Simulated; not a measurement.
**Structural relaxation of hcp Mg, size series (36 atoms)**

Aim: bring hcp Mg, size series (36 atoms) to a nearby minimum of the energy and see what moves.

Method: Kohn-Sham DFT, PBE, PAW (set soft_2), plane waves.

Most raw output is cut from this account.

### Step 1. The structure

The cell holds 36 atoms: 36 Mg. Cell: a = 9.627 Å, b = 9.627 Å, c = 10.422 Å, α = 90.0°, β = 90.0°, γ = 120.0°. It derives from Mg (hcp), repeated 3×3×2. Hcp Mg (a = 3.209 Å, c = 5.211 Å), 3 x 3 x 2 conventional cells; every coordinate displaced by a Gaussian of 0.05 Å.

### Step 2. Single point at the start

The forces at the start show how far the geometry lies from a minimum of this functional.

input.yaml reads:

```yaml
crystal:
  lattice:
    - [9.627, 0.0, 0.0]
    - [-4.8135, 8.33723, 0.0]
    - [0.0, 0.0, 10.422]
  atoms:
    - { symbol: Mg, position: [0.9995, 0.99107, 0.99685] }
    - { symbol: Mg, position: [0.11786, 0.22344, 0.24904] }
    - { symbol: Mg, position: [0.00994, 0.00472, 0.49935] }
    - { symbol: Mg, position: [0.11201, 0.22106, 0.74634] }
    - { symbol: Mg, position: [0.99366, 0.33844, 0.00475] }
    - { symbol: Mg, position: [0.10685, 0.56094, 0.24776] }
    - { symbol: Mg, position: [0.99898, 0.33393, 0.4982] }
    - { symbol: Mg, position: [0.10055, 0.55803, 0.74965] }
[... 24 atom lines left out ...]
    - { symbol: Mg, position: [0.6734, 0.66898, 0.00093] }
    - { symbol: Mg, position: [0.78543, 0.89454, 0.25641] }
    - { symbol: Mg, position: [0.66524, 0.66968, 0.49404] }
    - { symbol: Mg, position: [0.77811, 0.88566, 0.75494] }
kpoints:
  mp_grid: { grid: [2, 2, 2] }
hamiltonian:
  xc: pbe
scf:
  occupations: { method: fermi_dirac, width: 0.1 }
output:
  forces: true
  stress: true
  populations: intrinsic
  dos:
    method: { smearing: { sigma: 0.15 } }
    de: 0.1
    projected: { site_lists: { Mg: [Mg] } }
  eigenvalues: true
```

On the command line:

```bash
$ dft run input.yaml --threads 4 --pin off --max-ram 8192MiB --backend cpu --events-out ev --progress --plain --runs-dir out
```

Run time: 35 s. Hardware: 4 threads of Arm Neoverse V2, shared host; peak memory 3.2 GiB; 2.2 min of CPU time.

Numbers from this run:

| Item | Value |
| --- | --- |
| free energy | -69255.7535 eV |
| free energy per atom | -1923.7709 eV/atom |
| SCF cycles | 6 |
| pressure | -0.2261 GPa |
| r.m.s. force component | 0.1335 eV/Å |
| longest force | 0.4622 eV/Å |
| Fermi energy | 5.473 eV |
| levels partly filled by over 2 per cent | 73 |
| spilling of the projection | 0.007424 |

The r.m.s. force component of 0.13 eV/Å and the pressure of -0.23 GPa set the starting point.

Length of the force by element:

```tsv
element	coordination	atoms	mean length of the force (eV/Å)	spread	least	most
Mg	all	36	0.211	0.0955	0.0228	0.462
```

### Step 3. Relaxation

The atoms are relaxed in the fixed cell, aiming at the force tolerance of the input.

input.yaml, the sections that differ from step 2:

```yaml
output:
  forces: true
relax:
  f_tol: 0.05
  max_steps: 53
# crystal, kpoints, hamiltonian, scf: as in step 2
```

It took 57 s on 4 threads; peak memory 3.3 GiB; 3.7 min of CPU time.

Relaxation path:

```tsv
step	energy less that of the first step (eV)	largest force component (eV/Å)
1	0.0000	0.3533
2	-0.2825	0.0733
3	-0.2957	0.0031
```

The atoms that moved most (Å):

```tsv
atom	dx	dy	dz	length
Mg31	0.025	0.157	-0.044	0.165
Mg29	0.099	0.014	-0.102	0.143
Mg8	0.112	-0.023	0.006	0.115
Mg15	0.031	0.100	0.029	0.109
Mg21	-0.085	0.059	-0.030	0.108
Mg5	0.085	-0.045	-0.046	0.106
Mg30	-0.001	-0.004	0.106	0.106
Mg17	-0.090	0.020	0.047	0.103
```

The relaxed structure:

```cif
data_structure
_symmetry_space_group_name_H-M 'P 1'
_symmetry_Int_Tables_number 1
_cell_length_a 9.6270
_cell_length_b 9.6270
_cell_length_c 10.4220
_cell_angle_alpha 90.000
_cell_angle_beta 90.000
_cell_angle_gamma 120.000
_cell_volume 836.50
loop_
_atom_site_label
_atom_site_type_symbol
_atom_site_fract_x
_atom_site_fract_y
_atom_site_fract_z
_atom_site_occupancy
Mg1 Mg 0.99982 0.99966 0.00024 1
Mg2 Mg 0.11106 0.22201 0.25022 1
Mg3 Mg 0.99994 0.99976 0.50023 1
Mg4 Mg 0.11089 0.22192 0.75028 1
Mg5 Mg 0.99981 0.33310 0.00037 1
Mg6 Mg 0.11100 0.55539 0.25026 1
Mg7 Mg 0.99982 0.33300 0.50030 1
Mg8 Mg 0.11087 0.55530 0.75023 1
Mg9 Mg 0.99986 0.66630 0.00021 1
Mg10 Mg 0.11084 0.88847 0.25022 1
Mg11 Mg 0.99949 0.66617 0.50025 1
Mg12 Mg 0.11086 0.88853 0.75026 1
Mg13 Mg 0.33313 0.99961 0.00030 1
Mg14 Mg 0.44416 0.22177 0.25038 1
Mg15 Mg 0.33292 0.99937 0.50029 1
Mg16 Mg 0.44416 0.22178 0.75033 1
Mg17 Mg 0.33321 0.33295 0.00025 1
Mg18 Mg 0.44433 0.55530 0.25019 1
Mg19 Mg 0.33324 0.33304 0.50026 1
Mg20 Mg 0.44419 0.55513 0.75021 1
Mg21 Mg 0.33320 0.66625 0.00028 1
Mg22 Mg 0.44438 0.88868 0.25030 1
Mg23 Mg 0.33309 0.66628 0.50026 1
Mg24 Mg 0.44430 0.88855 0.75034 1
Mg25 Mg 0.66655 0.99969 0.00044 1
Mg26 Mg 0.77772 0.22203 0.25044 1
Mg27 Mg 0.66649 0.99965 0.50044 1
Mg28 Mg 0.77760 0.22191 0.75048 1
Mg29 Mg 0.66631 0.33291 0.00049 1
Mg30 Mg 0.77752 0.55515 0.25025 1
Mg31 Mg 0.66630 0.33272 0.50045 1
Mg32 Mg 0.77749 0.55512 0.75033 1
Mg33 Mg 0.66658 0.66645 0.00029 1
Mg34 Mg 0.77775 0.88868 0.25041 1
Mg35 Mg 0.66644 0.66631 0.50023 1
Mg36 Mg 0.77756 0.88851 0.75036 1
```

The relaxation changed the energy by -8.21 meV/atom, and atoms moved by 0.079 Å r.m.s., 0.17 Å at most.

### Step 4. Structure statistics after relaxation

Bonds before and after, by the cutoffs listed below:

```tsv
pair	bonds before	bonds after	mean before (Å)	mean after (Å)	spread before (Å)	spread after (Å)
Mg-Mg	216	216	3.204	3.203	0.066	0.006
```

Density 1.74 g/cm³, 23.24 Å³ an atom.

Pair distribution function in bins of 0.2 Å:

```tsv
r (Å)	total
3.10	5.50
3.30	5.35
3.50	0.00
3.70	0.00
3.90	0.00
4.10	0.00
4.30	0.00
4.50	2.71
4.70	0.00
4.90	0.00
5.10	0.00
5.30	0.68
5.50	5.35
5.70	0.00
5.90	0.00
6.10	2.96
6.30	0.00
6.50	1.34
6.70	0.00
6.90	0.00
7.10	2.15
7.30	0.00
7.50	0.00
7.70	1.91
7.90	0.90
```

Bonds by pair of elements; cutoffs follow the first minimum of g(r), held within bounds set by covalent radii, and pairs that aren't listed don't count as bonded:

```tsv
pair A-B	cutoff (Å)	bonds	mean length (Å)	spread (Å)	shortest (Å)	B about A	A about B
Mg-Mg	3.62	216	3.20	0.006	3.19	12	12
```

How many atoms have how many bonded neighbours:

```tsv
element	mean	12
Mg	12	36
```

By these cutoffs all Mg atoms have 12 bonded neighbours.

### Step 5. Single point at the relaxed geometry

The electronic structure is read at the final geometry, in a run of its own.

input.yaml reads:

```yaml
crystal:
  lattice:
    - [9.627, 0.0, 0.0]
    - [-4.8135, 8.33723, 0.0]
    - [0.0, 0.0, 10.422]
  atoms:
    - { symbol: Mg, position: [0.99982, 0.99966, 0.00024] }
    - { symbol: Mg, position: [0.11106, 0.22201, 0.25022] }
    - { symbol: Mg, position: [0.99994, 0.99976, 0.50023] }
    - { symbol: Mg, position: [0.11089, 0.22192, 0.75028] }
    [... 26 atom lines left out ...]
    - { symbol: Mg, position: [0.6663, 0.33272, 0.50045] }
    - { symbol: Mg, position: [0.77749, 0.55512, 0.75033] }
    - { symbol: Mg, position: [0.66658, 0.66645, 0.00029] }
    - { symbol: Mg, position: [0.77775, 0.88868, 0.25041] }
    - { symbol: Mg, position: [0.66644, 0.66631, 0.50023] }
    - { symbol: Mg, position: [0.77756, 0.88851, 0.75036] }
kpoints:
  mp_grid: { grid: [2, 2, 2] }
hamiltonian:
  xc: pbe
scf:
  occupations: { method: fermi_dirac, width: 0.1 }
output:
  forces: true
  stress: true
  populations: true
  dos:
    method: { smearing: { sigma: 0.15 } }
    de: 0.1
    projected: { site_lists: { Mg: [Mg] } }
  eigenvalues: true
  write_density: true
  write_potential: true
  volumetric_format: npy
```

It took 41 s on 4 threads; peak memory 3.2 GiB.

Numbers from this run:

```yaml
free_energy: -69256.0491 eV
free_energy_per_atom: -1923.7791 eV/atom
scf_cycles: 7
pressure: -0.3731 GPa
r_m_s_force_component: 0.00111 eV/Å
longest_force: 0.00387 eV/Å
fermi_energy: 5.471 eV
levels_partly_filled_by_over_2_per_cent: 70
spilling_of_the_projection: 0.0559
```

States in the cell by windows of 1 eV, zero at the Fermi level; the larger projections on atomic orbitals stand beside the total:

```tsv
from (eV)	to (eV)	total	Mg s
-18	-7	0.0	0.0
-7	-6	2.5	2.5
-6	-5	4.8	4.8
-5	-4	10.4	10.2
-4	-3	11.0	10.2
-3	-2	10.8	9.1
-2	-1	15.1	9.3
-1	0	17.3	5.7
0	1	16.0	6.0
1	2	15.2	3.5
```

The stored curve holds about 72 of the 360 electrons; the rest, give or take the few that broadening carries across the Fermi level, lie in deeper levels below its range.

The levels nearest the highest filled one (over half full), pooled over k-points and spins:

```tsv
level less the highest filled one (eV)	occupation
-5.0e-4	1.20
-5.0e-4	1.20
-3.0e-4	1.20
-1.0e-4	1.20
-1.0e-4	1.20
0	1.20
0.328	0.106
0.328	0.106
0.328	0.106
0.328	0.106
0.391	0.058
0.391	0.058
```

Valence density in the ab plane at fractional z = 0.000, with atoms of Mg within 0.2 Å of it. It is the smooth field of the valence electrons, not physical close to the nuclei.

Ten steps, logarithmic in the rise over the least value, from '0' (0 e/Å³) to '9' (25 e/Å³), each cell a mean:
```
840000058840000058840000158
200000034200000034200000034
000000000000000000000000000
000000000000000000000000000
000000000000000000000000000
110000000120000000110000000
763000004762000004762000004
972000048972000038972000048
850000058840000058850000158
300000034300000034300000035
000000000000000000000000000
000000000000000000000000000
000000000000000000000000000
110000000120000000110000000
763000004762000004762000004
972000048972000038972000048
850000058840000058850000158
300000034300000035300000035
000000000000000000000000000
000000000000000000000000000
000000000000000000000000000
110000000110000000110000000
763000004662000004663000003
972000048972000038982000038
```
Columns run along a (9.6 Å), rows up along b (9.6 Å). Atoms in or near the plane, at fractional coordinates: Mg at (0.00, 0.00), Mg at (0.00, 0.33), Mg at (0.00, 0.67), Mg at (0.33, 0.00), Mg at (0.33, 0.33), Mg at (0.33, 0.67), Mg at (0.67, 0.00), Mg at (0.67, 0.33), Mg at (0.67, 0.67).

Electrostatic potential energy in the ab plane at fractional z = 0.000, with atoms of Mg within 0.2 Å of it. With pseudopotentials it is smooth inside the atoms' cores, unlike the true potential.

Ten even steps from '_' (-76 eV) to '@' (7 eV), each cell a mean:
```
..**%%@@@@@@%%==....**%%@@@@@@%%==__..**%%@@@@@@%%++__
##@@@@@@@@@@%%**++##@@@@@@@@@@%%**++##%%@@@@@@@@%%**++
@@@@@@@@@@@@@@%%@@@@@@@@@@@@@@@@%%@@@@@@@@@@@@@@@@%%@@
@@@@@@@@@@@@@@@@@@@@@@@@@@@@@@@@@@@@@@@@@@@@@@@@@@@@@@
@@@@@@@@@@@@@@@@@@@@@@@@@@@@@@@@@@@@@@@@@@@@@@@@@@@@@@
%%##%%@@@@@@@@@@@@%%##%%@@@@@@@@@@@@%%##%%@@@@@@@@@@@@
--==##@@@@@@@@%%**----##@@@@@@@@%%**----##@@@@@@@@%%**
__::##@@@@@@@@**..__::##@@@@@@@@**..__::##@@@@@@@@**..
..**%%@@@@@@%%++....**%%@@@@@@%%++....**%%@@@@@@%%++..
##%%@@@@@@@@%%**++##%%@@@@@@@@%%**++##%%@@@@@@@@%%**++
@@@@@@@@@@@@@@%%%%@@@@@@@@@@@@@@%%@@@@@@@@@@@@@@@@%%%%
@@@@@@@@@@@@@@@@@@@@@@@@@@@@@@@@@@@@@@@@@@@@@@@@@@@@@@
@@@@@@@@@@@@@@@@@@@@@@@@@@@@@@@@@@@@@@@@@@@@@@@@@@@@@@
%%##%%@@@@@@@@@@@@%%##%%@@@@@@@@@@@@%%##%%@@@@@@@@@@@@
----##@@@@@@@@%%**----##@@@@@@@@%%**----##@@@@@@@@%%**
__::##@@@@@@@@**..__::##@@@@@@@@**..__::##@@@@@@@@**..
..**%%@@@@@@%%++....**%%@@@@@@%%++....**%%@@@@@@%%++..
##%%@@@@@@@@%%**++##%%@@@@@@@@%%**++##%%@@@@@@@@%%**++
@@@@@@@@@@@@@@%%%%@@@@@@@@@@@@@@%%%%@@@@@@@@@@@@@@%%%%
@@@@@@@@@@@@@@@@@@@@@@@@@@@@@@@@@@@@@@@@@@@@@@@@@@@@@@
@@@@@@@@@@@@@@@@@@@@@@@@@@@@@@@@@@@@@@@@@@@@@@@@@@@@@@
%%%%%%@@@@@@@@@@@@%%%%%%@@@@@@@@@@@@%%%%%%@@@@@@@@@@@@
----##@@@@@@@@%%**----##@@@@@@@@%%**----##@@@@@@@@%%**
__::##@@@@@@@@**..__::##@@@@@@@@**..__::##@@@@@@@@**..
```
Columns run along a (9.6 Å; values clipped at the 3rd and 97th percentile), rows up along b (9.6 Å). Atoms in or near the plane, at fractional coordinates: Mg at (0.00, 0.00), Mg at (0.00, 0.33), Mg at (0.00, 0.67), Mg at (0.33, 0.00), Mg at (0.33, 0.33), Mg at (0.33, 0.67), Mg at (0.67, 0.00), Mg at (0.67, 0.33), Mg at (0.67, 0.67).

Local excerpt of 13 atoms (numbers count through the whole input) about Mg10, picked at random; x, y, z are measured from there.

```tsv
atom	x	y	z	distance (Å)	bonds
Mg10	0.00	0.00	0.00	0.00	12
Mg13	1.61	0.93	-2.60	3.20	12
Mg1	-1.60	0.93	-2.61	3.20	12
Mg9	0.00	-1.85	-2.61	3.20	12
Mg15	1.60	0.92	2.61	3.20	12
Mg3	-1.60	0.93	2.61	3.20	12
Mg11	0.00	-1.85	2.61	3.20	12
Mg6	1.60	-2.78	0.00	3.21	12
Mg34	-3.21	0.00	0.00	3.21	12
Mg14	1.60	2.78	0.00	3.21	12
Mg30	-1.60	-2.78	0.00	3.21	12
Mg2	-1.60	2.78	0.00	3.21	12
Mg22	3.21	0.00	0.00	3.21	12
```

The column of bonds counts only the pairs Mg-Mg within 3.62 Å; other neighbours, such as metal atoms beside each other in a compound, aren't counted, and periodic images can show an atom twice.

### Step 6. What came out

| Item | Value |
| --- | --- |
| energy change in the relaxation | -8.213 meV/atom |
| r.m.s. displacement | 0.079 Å |
| largest displacement | 0.165 Å |
| free energy per atom | -1923.7791 eV/atom |
| density | 1.737 g/cm³ |
| pressure | -0.3731 GPa |
| r.m.s. force component | 0.00111 eV/Å |
| wall time of the 3 DFT runs | 2.2 min |

**Reading.** Relaxation lowers the energy by 8.21 meV/atom and moves atoms by 0.079 Å r.m.s.; the r.m.s. force component goes from 0.13 to 0.0011 eV/Å, the pressure goes from -0.23 to -0.37 GPa. By the final cutoffs no bond was broken or made. The r.m.s. move is of the size of the random displacements put into the start (0.087 Å r.m.s. in three dimensions). From the first step to the last the energy fell by 0.296 eV, and the largest move was 0.16 Å (Mg31). The Mg-Mg bonds go from 3.204 Å (spread 0.066) to 3.203 Å (spread 0.006). With the cutoffs above, all Mg atoms have 12 bonded neighbours. Levels near the Fermi energy are neither full nor empty under the smearing, so no gap is quoted.

[Logs are printed without paths, hosts, clocks, repeated set-up lines and the standing remarks that a program may print on its own settings, such as how far it seeks lower states.]

[Hosts, paths, dates, database ids (printed as entryN), source tags and the programs' standing remarks are cut or masked in the printed files.]
